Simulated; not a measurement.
Planning a run of the program on InTe (GaSe-type monolayer). The input:

```yaml
crystal:
  lattice:
    - [4.387624837, 0.0, 0.0]
    - [-2.1938124185, 3.7997945711, 0.0]
    - [0.0, 0.0, 34.4]
  atoms:
    - { symbol: In, position: [0.3333333333, 0.6666666667, 0.541019175] }
    - { symbol: In, position: [0.3333333333, 0.6666666667, 0.458980825] }
    - { symbol: Te, position: [0.6666666667, 0.3333333333, 0.5811509053] }
    - { symbol: Te, position: [0.6666666667, 0.3333333333, 0.4188490947] }
  periodic: [true, true, false]
kpoints:
  mp_grid: { grid: [6, 6, 1] }
hamiltonian:
  xc: pbe
  pseudopotentials: { kind: paw, paw: { folder: soft_1 } }
scf:
  occupations: { method: fixed }
gw:
  n_empty_bands: 698
  ecut_chi: 66.0
  qp_bands: [v2, c2]
  qp_kpoints: band_edges
  screening: { model: contour_deformation }
```

```sh
dft run input.yaml --threads 3 --pin off --max-ram 92160MiB --backend cuda --events-out ev --progress --plain --runs-dir out --devices 1 --max-vram 13GiB
```

**Question.** Estimate wall time and host memory on 1 × NVIDIA H100 80GB HBM3 (shared by 6 runs) with 3 threads of AMD EPYC 7R13 (Zen 3), shared host.

It took 50 s; on shared hardware allow 25 s to 99 s. Peak host memory was 2.8 GiB. The sizes that set the cost: 11293 plane waves a state, 7 irreducible k points, 727 bands summed, 651 plane waves in the screening and 9 SCF cycles.

The screening grows as filled bands × empty bands × pairs of k points, times the square of the screening basis for the matrix.

[Paths, hosts, dates, memory and timing lines, banners, echoed tables and standing remarks are left out of the program output.]

[Logs are printed without paths, hosts, clocks, repeated set-up lines and the standing remarks that a program may print on its own settings, such as how far it seeks lower states.]

[Runs of the session that timed out or met a known fault of the program may be left out.]

[Cells called generated may have been cut or substituted from an entry of the Crystallography Open Database or the Materials Project.]

[Hosts, paths, dates, database ids (printed as entryN), source tags and the programs' standing remarks are cut or masked in the printed files.]
